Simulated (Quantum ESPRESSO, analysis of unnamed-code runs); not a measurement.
**C (Fd-3m):N_C, the line between charges +1/0 (Quantum ESPRESSO)**

How strongly does a change of charge (+1/0) at N_C couple to the lattice of C (Fd-3m)? Model: a cell of 64 host atoms with 1 C taken out and 1 N put in.

Main program and level: Quantum ESPRESSO 7.5; Quantum ESPRESSO plane-wave DFT, LDA, GBRV 1.5 LDA potentials; two charge states of a defect supercell and the line between their minima.

## Step 1: Starting point

The cell holds 64 atoms: 63 C and 1 N. Cell: a = 7.064 Å, b = 7.064 Å, c = 7.064 Å, α = 90.0°, β = 90.0°, γ = 90.0°. It derives from C. Nearest the centre at fractional (0.500, 0.500, 0.500): N57 at 0.01 Å, C61 at 1.53 Å, C16 at 1.54 Å, C23 at 1.54 Å, C38 at 1.54 Å, C58 at 2.49 Å, C12 at 2.49 Å, C60 at 2.50 Å. The cell carries charge +1.

The host's cell was relaxed beforehand at this level; the supercell's shortest repeat is 7.1 Å, and it is sampled at the zone centre.

## Step 2: Relaxation at charge +1

Each charge is relaxed from slightly displaced atoms, without symmetry and at a held total moment; a net charge is offset by a uniform background.

The input, pw.in:

```
&CONTROL
  calculation = 'relax'
  prefix = 'pwscf'
  outdir = './tmp'
  pseudo_dir = './pseudo'
  tprnfor = .true.
  disk_io = 'low'
  nstep = 90
  forc_conv_thr = 0.00047
  etot_conv_thr = 0.0001
/
&SYSTEM
  ibrav = 0
  A = 7.06415252
  nat = 64
  ntyp = 2
  ecutwfc = 45
  ecutrho = 360
  nbnd = 136
  occupations = 'smearing'
  smearing = 'fd'
  degauss = 0.00073499
  tot_charge = 1
  nosym = .true.
/
&ELECTRONS
  conv_thr = 6d-08
  electron_maxstep = 100
  mixing_beta = 0.5
/
&IONS
  ion_dynamics = 'bfgs'
/
ATOMIC_SPECIES
C     12.0110 c_lda_v1.2.uspp.F.UPF
N     14.0070 n_lda_v1.2.uspp.F.UPF
CELL_PARAMETERS alat
   1.0000000003    0.0000000000    0.0000000000
   0.0000000000    1.0000000003    0.0000000000
   0.0000000000    0.0000000000    1.0000000003
ATOMIC_POSITIONS alat
C      0.0000026121    0.0006343554   -0.0005821035
C     -0.0018910800    0.2490345535    0.2478943408
C      0.2501277088    0.0028458090    0.2489548502
C      0.2486824855    0.2510401292    0.0007578128
C      0.1252238363    0.1230242470    0.1249378868
C      0.1264764047    0.3721456990    0.3740283002
C      0.3709629495    0.1222617995    0.3710892655
C      0.3745008083    0.3723087081    0.1255760019
C      0.0003328448   -0.0003969286    0.4946559202
C     -0.0011438589    0.2498970133    0.7502406001
C      0.2467509144   -0.0010144599    0.7479222158
C      0.2482825175    0.2522527090    0.4982852835
C      0.1249309435    0.1268779108    0.6237607848
C      0.1247628125    0.3752345593    0.8751354343
C      0.3723987203    0.1251616760    0.8778853218
C      0.3717147978    0.3768248107    0.6252534361
C     -0.0013620963    0.5042476785    0.0016185800
C     -0.0025465664    0.7501582277    0.2512245410
C      0.2495991407    0.5014500897    0.2498587574
C      0.2514168315    0.7530545547   -0.0014346992
C      0.1254313439    0.6240162143    0.1252702414
C      0.1224791148    0.8737699130    0.3745833982
C      0.3769084326    0.6274317611    0.3721896252
C      0.3733126589    0.8763736330    0.1207693019
C     -0.0009834935    0.4997934214    0.5026691419
C      0.0014638781    0.7493051962    0.7492173673
C      0.2494687359    0.5032350578    0.7490911333
C      0.2493551661    0.7507486867    0.4997435565
C      0.1245810873    0.6226343934    0.6249755355
C      0.1240581010    0.8774761524    0.8763867664
C      0.3749487336    0.6264192384    0.8742783223
C      0.3772340820    0.8749885348    0.6262387525
C      0.4972589213    0.0007361394   -0.0035847275
C      0.4956781888    0.2493534748    0.2480890965
C      0.7503483494    0.0047665094    0.2482339216
C      0.7486751203    0.2504361542    0.0010468629
C      0.6246254201    0.1245627282    0.1264916077
C      0.6261039705    0.3728050960    0.3748318667
C      0.8750749282    0.1227609106    0.3755517417
C      0.8731782180    0.3770640836    0.1254092761
C      0.5001896332   -0.0012549878    0.4997481444
C      0.4957579917    0.2475975729    0.7507704531
C      0.7454802074    0.0017976860    0.7462923442
C      0.7516068564    0.2482046742    0.5016541074
C      0.6252780616    0.1217366894    0.6276524388
C      0.6280613168    0.3748602702    0.8744183672
C      0.8746605392    0.1229293646    0.8773327360
C      0.8738472251    0.3748913025    0.6233155170
C      0.4986705984    0.4972868824    0.0026692572
C      0.4996728110    0.7520510352    0.2500282935
C      0.7485255059    0.4993063176    0.2488104072
C      0.7500169005    0.7492031597   -0.0006368529
C      0.6220727389    0.6232867460    0.1285122208
C      0.6235747056    0.8727617407    0.3757162778
C      0.8779881977    0.6219125294    0.3745572254
C      0.8736579018    0.8712606568    0.1265605412
N      0.4999502194    0.5001516995    0.4984025442
C      0.5009656874    0.7488548578    0.7496965600
C      0.7476467226    0.4974177312    0.7528358645
C      0.7489232156    0.7506193534    0.4999282496
C      0.6240632738    0.6239213974    0.6263379156
C      0.6243590154    0.8746784252    0.8750471854
C      0.8774981944    0.6264449951    0.8758124125
C      0.8738033144    0.8720655320    0.6270162291
K_POINTS gamma
```

On the command line:

```console
$ OMP_NUM_THREADS=1 mpirun -n 4 pw.x -in pw.in > pw.out
```

The log of the run:

```text
[shortened: banners, details of potentials and solvers, and blank lines are left out]
     gamma-point specific algorithms are used
     bravais-lattice index     =            0
     lattice parameter (alat)  =      13.3493  a.u.
     unit-cell volume          =    2378.9034 (a.u.)^3
     number of atoms/cell      =           64
     number of atomic types    =            2
     number of electrons       =       256.00
     number of Kohn-Sham states=          136
     kinetic-energy cutoff     =      45.0000  Ry
     charge density cutoff     =     360.0000  Ry
     scf convergence threshold =      6.0E-08
     mixing beta               =       0.5000
     number of iterations used =            8  plain     mixing
     energy convergence thresh.=      1.0E-04
     force convergence thresh. =      4.7E-04
     Exchange-correlation= SLA  PZ   NOGX NOGC
                           (   1   1   0   0   0   0   0)
     nstep                     =           90
     crystal axes: (cart. coord. in units of alat)
               a(1) = (   1.000000   0.000000   0.000000 )
               a(2) = (   0.000000   1.000000   0.000000 )
               a(3) = (   0.000000   0.000000   1.000000 )
     PseudoPot. # 1 for C  read from file:
     c_lda_v1.2.uspp.F.UPF
     Pseudo is Ultrasoft + core correction, Zval =  4.0
     PseudoPot. # 2 for N  read from file:
     n_lda_v1.2.uspp.F.UPF
     Pseudo is Ultrasoft + core correction, Zval =  5.0
     atomic species   valence    mass     pseudopotential
     C                 4.00    12.01100     C ( 1.00)
     N                 5.00    14.00700     N ( 1.00)
     No symmetry found
     site n.     atom                  positions (alat units)
         1        C      tau(   1) = (   0.0000026   0.0006344  -0.0005821  )
         2        C      tau(   2) = (  -0.0018911   0.2490346   0.2478943  )
         3        C      tau(   3) = (   0.2501277   0.0028458   0.2489549  )
         4        C      tau(   4) = (   0.2486825   0.2510401   0.0007578  )
[...]
number of k points=     1  Fermi-Dirac smearing, width (Ry)=  0.0007
                       cart. coord. in units 2pi/alat
        k(    1) = (   0.0000000   0.0000000   0.0000000), wk =   2.0000000
     Dense  grid:   137277 G-vectors     FFT dimensions: (  81,  81,  81)
     Smooth grid:    48617 G-vectors     FFT dimensions: (  60,  60,  60)
     starting charge     256.9978, renormalised to     256.0000
     Self-consistent Calculation
     iteration #  1     ecut=    45.00 Ry     beta= 0.50
     total energy              =    -746.92701837 Ry
     estimated scf accuracy    <       4.59304446 Ry
     iteration #  2     ecut=    45.00 Ry     beta= 0.50
     total energy              =    -746.86838288 Ry
     estimated scf accuracy    <       0.68906546 Ry
     iteration #  3     ecut=    45.00 Ry     beta= 0.50
     total energy              =    -746.93682136 Ry
     estimated scf accuracy    <       0.08961627 Ry
[...]
estimated scf accuracy    <       0.00004146 Ry
     iteration #  7     ecut=    45.00 Ry     beta= 0.50
     total energy              =    -746.95315297 Ry
     estimated scf accuracy    <       0.00000320 Ry
     iteration #  8     ecut=    45.00 Ry     beta= 0.50
     total energy              =    -746.95315344 Ry
     estimated scf accuracy    <       0.00000052 Ry
     iteration #  9     ecut=    45.00 Ry     beta= 0.50
     End of self-consistent calculation
          k = 0.0000 0.0000 0.0000 (  6075 PWs)   bands (ev):
    -8.6659  -7.1596  -5.7845  -5.7487  -5.7151  -5.6668  -5.6259  -4.5530
    -3.6521  -3.6234  -3.5891  -3.5021  -3.4759  -3.4518  -3.4392  -3.4215
    -3.4053  -3.3669  -3.3447  -2.2318  -2.0602  -2.0175  -2.0016  -0.3905
    -0.1486  -0.1255  -0.0928   0.3347   0.6827   0.7099   0.7538   0.8467
[...]
the Fermi energy is    15.0692 ev
!    total energy              =    -746.95315354 Ry
     estimated scf accuracy    <       0.00000003 Ry
     smearing contrib. (-TS)   =       0.00000000 Ry
     internal energy E=F+TS    =    -746.95315354 Ry
     The total energy is F=E-TS. E is the sum of the following terms:
     one-electron contribution =     260.56745532 Ry
     hartree contribution      =      62.79255112 Ry
     xc contribution           =    -237.36316684 Ry
     ewald contribution        =    -832.94999313 Ry
     convergence has been achieved in   9 iterations
     Forces acting on atoms (cartesian axes, Ry/au):
     atom    1 type  1   force =    -0.00960543   -0.03359071    0.02027735
     atom    2 type  1   force =     0.02023407    0.00838786    0.02190499
     atom    3 type  1   force =    -0.03208579   -0.06295523   -0.01473734
     atom    4 type  1   force =    -0.00472098   -0.01667530    0.00037553
[...]
Total force =     0.387938     Total SCF correction =     0.000306
     BFGS Geometry Optimization
     Energy error            =      1.5E-01 Ry
     Gradient error          =      8.3E-02 Ry/Bohr
     number of scf cycles    =   1
     number of bfgs steps    =   0
     energy             new  =    -746.9531535382 Ry
     new trust radius        =       0.1154590394 bohr
     new conv_thr            =       0.0000000600 Ry
[...]
the Fermi energy is    15.1464 ev
!    total energy              =    -747.01191196 Ry
[...]
convergence has been achieved in   6 iterations
     Forces acting on atoms (cartesian axes, Ry/au):
[...]
Total force =     0.021385     Total SCF correction =     0.000103
[...]
number of scf cycles    =   4
     number of bfgs steps    =   3
     energy             old  =    -747.0110766401 Ry
     energy             new  =    -747.0119119581 Ry
     CASE: energy            _new < energy            _old
     new trust radius        =       0.0080601746 bohr
[...]
ATOMIC_POSITIONS (alat)
[...]
Self-consistent Calculation
[...]
k = 0.0000 0.0000 0.0000 (  6075 PWs)   bands (ev):
[...]
the Fermi energy is    15.1461 ev
!    total energy              =    -747.01231606 Ry
[...]
convergence has been achieved in   6 iterations
     Forces acting on atoms (cartesian axes, Ry/au):
[...]
Total force =     0.011036     Total SCF correction =     0.000096
[...]
number of scf cycles    =   5
     number of bfgs steps    =   4
     energy             old  =    -747.0119119581 Ry
     energy             new  =    -747.0123160590 Ry
     CASE: energy            _new < energy            _old
     new trust radius        =       0.0059047117 bohr
[...]
ATOMIC_POSITIONS (alat)
[...]
Self-consistent Calculation
[...]
k = 0.0000 0.0000 0.0000 (  6075 PWs)   bands (ev):
[...]
the Fermi energy is    15.1450 ev
!    total energy              =    -747.01243725 Ry
[...]
convergence has been achieved in   6 iterations
     Forces acting on atoms (cartesian axes, Ry/au):
[...]
Total force =     0.004722     Total SCF correction =     0.000062
[...]
number of scf cycles    =   6
     number of bfgs steps    =   5
     energy             old  =    -747.0123160590 Ry
     energy             new  =    -747.0124372467 Ry
     CASE: energy            _new < energy            _old
     new trust radius        =       0.0022857249 bohr
[...]
ATOMIC_POSITIONS (alat)
[...]
Self-consistent Calculation
[...]
k = 0.0000 0.0000 0.0000 (  6075 PWs)   bands (ev):
[...]
the Fermi energy is    15.1450 ev
!    total energy              =    -747.01245557 Ry
[...]
convergence has been achieved in   6 iterations
     Forces acting on atoms (cartesian axes, Ry/au):
[...]
Total force =     0.002386     Total SCF correction =     0.000015
[...]
number of scf cycles    =   7
     number of bfgs steps    =   6
     energy             old  =    -747.0124372467 Ry
     energy             new  =    -747.0124555654 Ry
     CASE: energy            _new < energy            _old
     new trust radius        =       0.0011972087 bohr
[...]
ATOMIC_POSITIONS (alat)
[...]
Self-consistent Calculation
     iteration #  1     ecut=    45.00 Ry     beta= 0.50
     total energy              =    -747.01246091 Ry
     estimated scf accuracy    <       0.00000194 Ry
     iteration #  2     ecut=    45.00 Ry     beta= 0.50
     total energy              =    -747.01246127 Ry
     estimated scf accuracy    <       0.00000025 Ry
     iteration #  3     ecut=    45.00 Ry     beta= 0.50
     total energy              =    -747.01246136 Ry
     estimated scf accuracy    <       0.00000005 Ry
     iteration #  4     ecut=    45.00 Ry     beta= 0.50
     total energy              =    -747.01246130 Ry
     estimated scf accuracy    <          5.4E-09 Ry
     iteration #  5     ecut=    45.00 Ry     beta= 0.50
     total energy              =    -747.01246130 Ry
     estimated scf accuracy    <          6.3E-10 Ry
     iteration #  6     ecut=    45.00 Ry     beta= 0.50
     End of self-consistent calculation
          k = 0.0000 0.0000 0.0000 (  6075 PWs)   bands (ev):
    -8.6715  -7.1395  -5.7457  -5.7455  -5.7453  -5.6282  -5.6279  -4.5485
    -3.6166  -3.6166  -3.6163  -3.4681  -3.4679  -3.4678  -3.4053  -3.4050
    -3.4049  -3.3715  -3.3712  -2.1921  -2.0236  -2.0236  -2.0235  -0.3857
    -0.1090  -0.1089  -0.1089   0.3075   0.7290   0.7291   0.7292   0.8438
[...]
the Fermi energy is    15.1448 ev
!    total energy              =    -747.01246130 Ry
     estimated scf accuracy    <          7.4E-11 Ry
     smearing contrib. (-TS)   =       0.00000000 Ry
     internal energy E=F+TS    =    -747.01246130 Ry
     The total energy is F=E-TS. E is the sum of the following terms:
     one-electron contribution =     260.77129164 Ry
     hartree contribution      =      62.69914110 Ry
     xc contribution           =    -237.34905311 Ry
     ewald contribution        =    -833.13384093 Ry
     convergence has been achieved in   6 iterations
     Forces acting on atoms (cartesian axes, Ry/au):
     atom    1 type  1   force =    -0.00004585   -0.00012785   -0.00003046
     atom    2 type  1   force =     0.00002589    0.00003336   -0.00003437
     atom    3 type  1   force =    -0.00003297   -0.00008218    0.00007007
     atom    4 type  1   force =    -0.00009068   -0.00001468    0.00004601
[...]
Total force =     0.000875     Total SCF correction =     0.000016
     Energy error            =      5.7E-06 Ry
     Gradient error          =      2.1E-04 Ry/Bohr
     bfgs converged in   8 scf cycles and   7 bfgs steps
     (criteria: energy <  1.0E-04 Ry, force <  4.7E-04 Ry/Bohr)
     End of BFGS Geometry Optimization
     Final energy             =    -747.0124613013 Ry
Begin final coordinates
ATOMIC_POSITIONS (alat)
C               -0.0007028853       -0.0001714402       -0.0001370585
C               -0.0007589276        0.2497172338        0.2497773936
C                0.2492107279       -0.0002192760        0.2497655121
C                0.2492200318        0.2497292872       -0.0001910753
[...]
End final coordinates
   JOB DONE.
```

Wall time 49 s (4 MPI ranks of Arm Neoverse V1, shared host); peak memory 0.61 GiB; 3.3 min of CPU time.

The steps of the relaxation:

```
step  energy less that of the first step (eV)
   0                                   0.0000
   1                                  -0.6369
   2                                  -0.7881
   3                                  -0.7994
   4                                  -0.8049
   5                                  -0.8066
   6                                  -0.8068
   7                                  -0.8069
```

The atoms that moved most (Å):

| atom | dx | dy | dz | length |
| --- | --- | --- | --- | --- |
| C43 | 0.027 | -0.014 | 0.026 | 0.040 |
| C7 | 0.023 | 0.016 | 0.026 | 0.039 |
| C9 | -0.007 | 0.002 | 0.037 | 0.038 |
| C42 | 0.032 | 0.018 | -0.008 | 0.037 |
| C35 | -0.007 | -0.035 | 0.011 | 0.037 |
| C17 | 0.005 | -0.032 | -0.013 | 0.034 |
| C53 | 0.016 | 0.011 | -0.028 | 0.034 |
| C24 | 0.004 | -0.012 | 0.030 | 0.033 |

Levels next to the filling edge at the end (bands from 1, the run's own zero):

```
spin  band  energy (eV)  filled by count
both   124       10.890              yes
both   125       10.890              yes
both   126       13.623              yes
both   127       13.623              yes
both   128       13.623              yes
both   129       17.198               no
both   130       17.882               no
both   131       17.882               no
both   132       17.883               no
both   133       18.169               no
```

From the first step to the last the energy fell by 0.807 eV, and the largest move was 0.040 Å (C43).

(Part 1 of 2 ends here.)

[Logs are printed without paths, hosts, clocks, repeated set-up lines and the standing remarks that a program may print on its own settings, such as how far it seeks lower states.]

[Hosts, paths, dates, database ids (printed as entryN), source tags and the programs' standing remarks are cut or masked in the printed files.]
